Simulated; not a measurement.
# In2S (model cell, started as cuprite): phonon inputs changed, part 2 of 2

Wanted: the effect of changed and faulty phonon settings on In2S (model cell, started as cuprite).

DFT PBEsol, scalar-relativistic, plane waves, PAW.

So far, highest frequency on the path or at a solved wavevector (cm⁻¹): step 3 (the dispersion) 137.

The structure was built from a prototype and need not be the compound's stable phase.

## Step 5: Test: Fermi-Dirac smearing 0.025 eV

The change under test: Fermi-Dirac smearing 0.025 eV. Smearing changes how the states near the Fermi level or the gap screen a displacement.

The input, input.yaml:

```yaml
crystal:
  lattice:
    - [6.2898146533, 0.0, 0.0]
    - [0.0, 6.2898146533, 0.0]
    - [0.0, 0.0, 6.2898146533]
  atoms:
    - { symbol: S, position: [0.0, 0.0, 0.0] }
    - { symbol: S, position: [0.5, 0.5, 0.5] }
    - { symbol: In, position: [0.25, 0.25, 0.25] }
    - { symbol: In, position: [0.75, 0.75, 0.25] }
    - { symbol: In, position: [0.75, 0.25, 0.75] }
    - { symbol: In, position: [0.25, 0.75, 0.75] }
kpoints:
  mp_grid: { grid: [6, 6, 6] }
hamiltonian:
  xc: pbesol
scf:
  occupations: { method: fermi_dirac, width: 0.025 }
output:
  eigenvalues: true
phonons:
  method: dfpt
  qmesh: [2, 2, 2]
  temperatures: { t_max: 1000, t_step: 50 }
  qpath:
    path:
      - [[0.0, 0.0, 0.0], [0.0, 0.5, 0.0], [0.5, 0.5, 0.0], [0.0, 0.0, 0.0], [0.5, 0.5, 0.5], [0.0, 0.5, 0.0]]
      - [[0.5, 0.5, 0.5], [0.5, 0.5, 0.0]]
    npoints: 10
```

On the command line:

```
$ dft run input.yaml --threads 8 --pin off --max-ram 14336MiB --backend cpu --events-out ev --progress --plain --runs-dir out
```

Numbers of over 12 decimals in the logs are rounded to 6 here.

What it wrote:

```text
Warning: phonons: the dynamical matrix that this run interpolates holds no multipole term above the dipole-dipole one, and a site of this crystal is no centre of inversion, so its interpolated transverse optical and acoustic branches and sound speeds can stay off near Gamma, and the density of states and the thermodynamics with them. What a run solves at a wave vector of phonons.qpoints, Gamma apart, where the deck admits one, is free of this, and under fd what a larger phonons.supercell samples
Engine: dft, aarch64-unknown-linux-gnu
Pseudopotentials: kind: paw
Pseudopotential: S, paw, valence charge 6, recommended cutoff 420 eV (normal), S.paw
Pseudopotential: In, paw, valence charge 13, recommended cutoff 420 eV (normal), In.paw
Functional definition: PBEsol
  exchange = pbesol_x
  correlation = pbesol_c
Crystal: 6 atoms, lattice volume = 248.836 Å³
Basis set: ecut = 420 eV, 4945 PW (Γ), exchange–correlation on 96×96×96 points (8 copies of the dense FFT grid, shifted against one another)
Bands: 39, of which v1, the nominal top of the filled ones, is band 32 counted from 1 (31 counted from 0)
Symmetry: 48 space group operations
k-points: 20 of 216
Non-local potential: S, projectors of the file, l = 0: 2, l = 1: 2, l = 2: 2
Non-local potential: In, projectors of the file, l = 0: 2, l = 1: 2, l = 2: 2, l = 3: 2
PAW form: soft (Blöchl's): semilocal exchange-correlation on the pseudo side does not see the compensation charge
PAW frozen core: S, regenerated for the run's functional, and the local potential with it (the file was generated under x = pbe(κ = 0.804, μ = 0.219515), c = pbe(β = 0.066725))
PAW frozen core: In, regenerated for the run's functional, and the local potential with it (the file was generated under x = pbe(κ = 0.804, μ = 0.219515), c = pbe(β = 0.066725))
PAW one-centre angular grid: S, 110 points (default); XC on 64 Gauss nodes
PAW one-centre angular grid: In, 590 points (default); XC on 64 Gauss nodes
Initial density: superposition of atomic densities (neutral atoms: chi_scale 0, normalization atom), corrected by the library's trained network
Initial wavefunctions: pseudopotential atomic-orbital guess
Functional: x = pbesol(κ = 0.804, μ = 0.123457), c = pbesol(β = 0.046)
SCF iter   1: F=—  HF=-23868.589244 eV  |F-HF|=—  |Δ(HF+E_count)|=         —  Δρ=3.75e-3  dr2=7.22e-2  ethr=1.77e-3  ⟨swp⟩=8.4  Hψ=3253  notcnv=0  defer=1
preconditioner: auto → LDOS  [metal: Δε(μ)=0.016 eV  Ē_g=12.517 eV  σ=0.025 eV  W_gap=0.15  n_scr=32 (ndim 8)  ℏωp=18.8 eV  f_vac=0.041  D(μ)=5.85/eV (n_scr^D=32)  β→1.0]
SCF iter   2: F=—  HF=-23868.583529 eV  |F-HF|=—  |Δ(HF+E_count)|=   5.71e-3  Δρ=1.55e-3  dr2=1.20e-2  ethr=1.13e-4  ⟨swp⟩=3.5  Hψ=1711  notcnv=0  defer=21
SCF iter   3: F=—  HF=-23868.584418 eV  |F-HF|=—  |Δ(HF+E_count)|=   8.89e-4  Δρ=1.32e-3  dr2=3.70e-3  ethr=1.87e-5  ⟨swp⟩=2.0  Hψ=1519  notcnv=0  defer=21
SCF iter   4: F=—  HF=-23868.582982 eV  |F-HF|=—  |Δ(HF+E_count)|=   1.44e-3  Δρ=1.97e-4  dr2=7.99e-5  ethr=5.78e-6  ⟨swp⟩=2.0  Hψ=1403  notcnv=0  defer=21
SCF iter   5: F=—  HF=-23868.582981 eV  |F-HF|=—  |Δ(HF+E_count)|=   1.20e-6  Δρ=1.69e-5  dr2=1.40e-6  ethr=1.25e-7  ⟨swp⟩=2.0  Hψ=1390  notcnv=0  defer=21
SCF iter   6: F=—  HF=-23868.582944 eV  |F-HF|=—  |Δ(HF+E_count)|=   3.68e-5  Δρ=3.41e-6  dr2=6.21e-8  ethr=2.18e-9  ⟨swp⟩=2.0  Hψ=967  notcnv=0  defer=21
SCF iter   7: F=—  HF=-23868.582944 eV  |F-HF|=—  |Δ(HF+E_count)|=   1.26e-8  Δρ=5.88e-7  dr2=6.50e-10  ethr=9.70e-11  ⟨swp⟩=2.0  Hψ=1369  notcnv=0  defer=21
SCF iter   8: F=—  HF=-23868.582944 eV  |F-HF|=—  |Δ(HF+E_count)|=   1.24e-9  Δρ=7.84e-8  dr2=2.21e-11  ethr=1.02e-12  ⟨swp⟩=2.0  Hψ=1407  notcnv=0  defer=21
SCF iter   9: F=-23868.582944 eV  HF=-23868.582944 eV  |F-HF|=3.64e-12  |Δ(HF+E_count)|=  2.18e-11  Δρ=2.19e-8  dr2=1.10e-12  ethr=1.00e-12  ⟨swp⟩=11.2  Hψ=3558  notcnv=0
SCF 1 converged in 9 iterations: F = -23868.582944 eV  dr2 = 1.10e-12
[...]
eigensolver tolerance schedule: the retry pair's looser diagonalisation over-reported the residual by 5944920.96 of it (diagonalisation noise at an unbounded share of the residual, at the tolerance the schedule requests for it); recorded, not acted on — ethr = c·dr2/N_el stays at c = 1.0e-1
[...]
SCF 2 converged in 3 iterations: F = -23868.582944 eV  dr2 = 9.52e-12
[...]
phonons: the bands overlap, so this run is a metal and interpolates without the dipole-dipole term. If the crystal is really an insulator or semiconductor, its LO-TO splitting is missing
NSCF: frozen V_eff on 20 k-points
NSCF: frozen V_eff on 68 k-points
DFPT response loops at q = (0, 0, 0) (fractional): preconditioner auto → Kerker (q_TF=auto, 2.176 Å⁻¹) (partly filled bands, converged f_vac=0.043); β = 1.00, the filter's whole step (`scf.mixing.beta` (0.50) is not read by the response loops under this deck's `scf.mixing.preconditioner`; to damp them name `kerker` or `kerker_dos`, under which they read `scf.mixing.beta`, and type it under 1.00, their step now; both keys bind the ground state too); Broyden in place of MSR1
NSCF: frozen V_eff on 224 k-points
DFPT response loops at q = (0, 0, -0.5) (fractional): mixed as the last ones told, above
NSCF: frozen V_eff on 224 k-points
DFPT response loops at q = (0, -0.5, -0.5) (fractional): mixed as the last ones told, above
```

The job ended after 2.2 min (8 threads of Arm Neoverse V2, shared host; peak memory 3.1 GiB).

The run was cut off at the time limit after its SCF cycle had converged; no result of it is taken.

The program's message: “Warning: render”

## Step 6: Results

| Property | Result |
| --- | --- |
| highest optical mode at the zone centre (no LO-TO term), base | 128 cm⁻¹ |
| lowest optical zone-centre mode, base | -220 cm⁻¹ |

In words: With a smaller cell the modes on the same q mesh, paired by rank, move by up to 114.9 cm⁻¹, and the result is not to be trusted. With Fermi-Dirac smearing 0.025 eV the run was stopped at its time limit after 133 s, which says nothing on the setting. The base run itself has imaginary modes: it ran to its end, but the structure is not a minimum. With no gap, or one that is small against the smearing, the frequencies hang on the k mesh and the smearing, most of all near Kohn anomalies. The starting cell was built on a prototype and not taken from a measurement, so the phase need not exist. These are harmonic frequencies at zero temperature: anharmonic shifts, linewidths and thermal expansion are left out.

[Logs are printed without paths, hosts, clocks, repeated set-up lines and the standing remarks that a program may print on its own settings, such as how far it seeks lower states.]

[Hosts, paths, dates, database ids (printed as entryN), source tags and the programs' standing remarks are cut or masked in the printed files.]
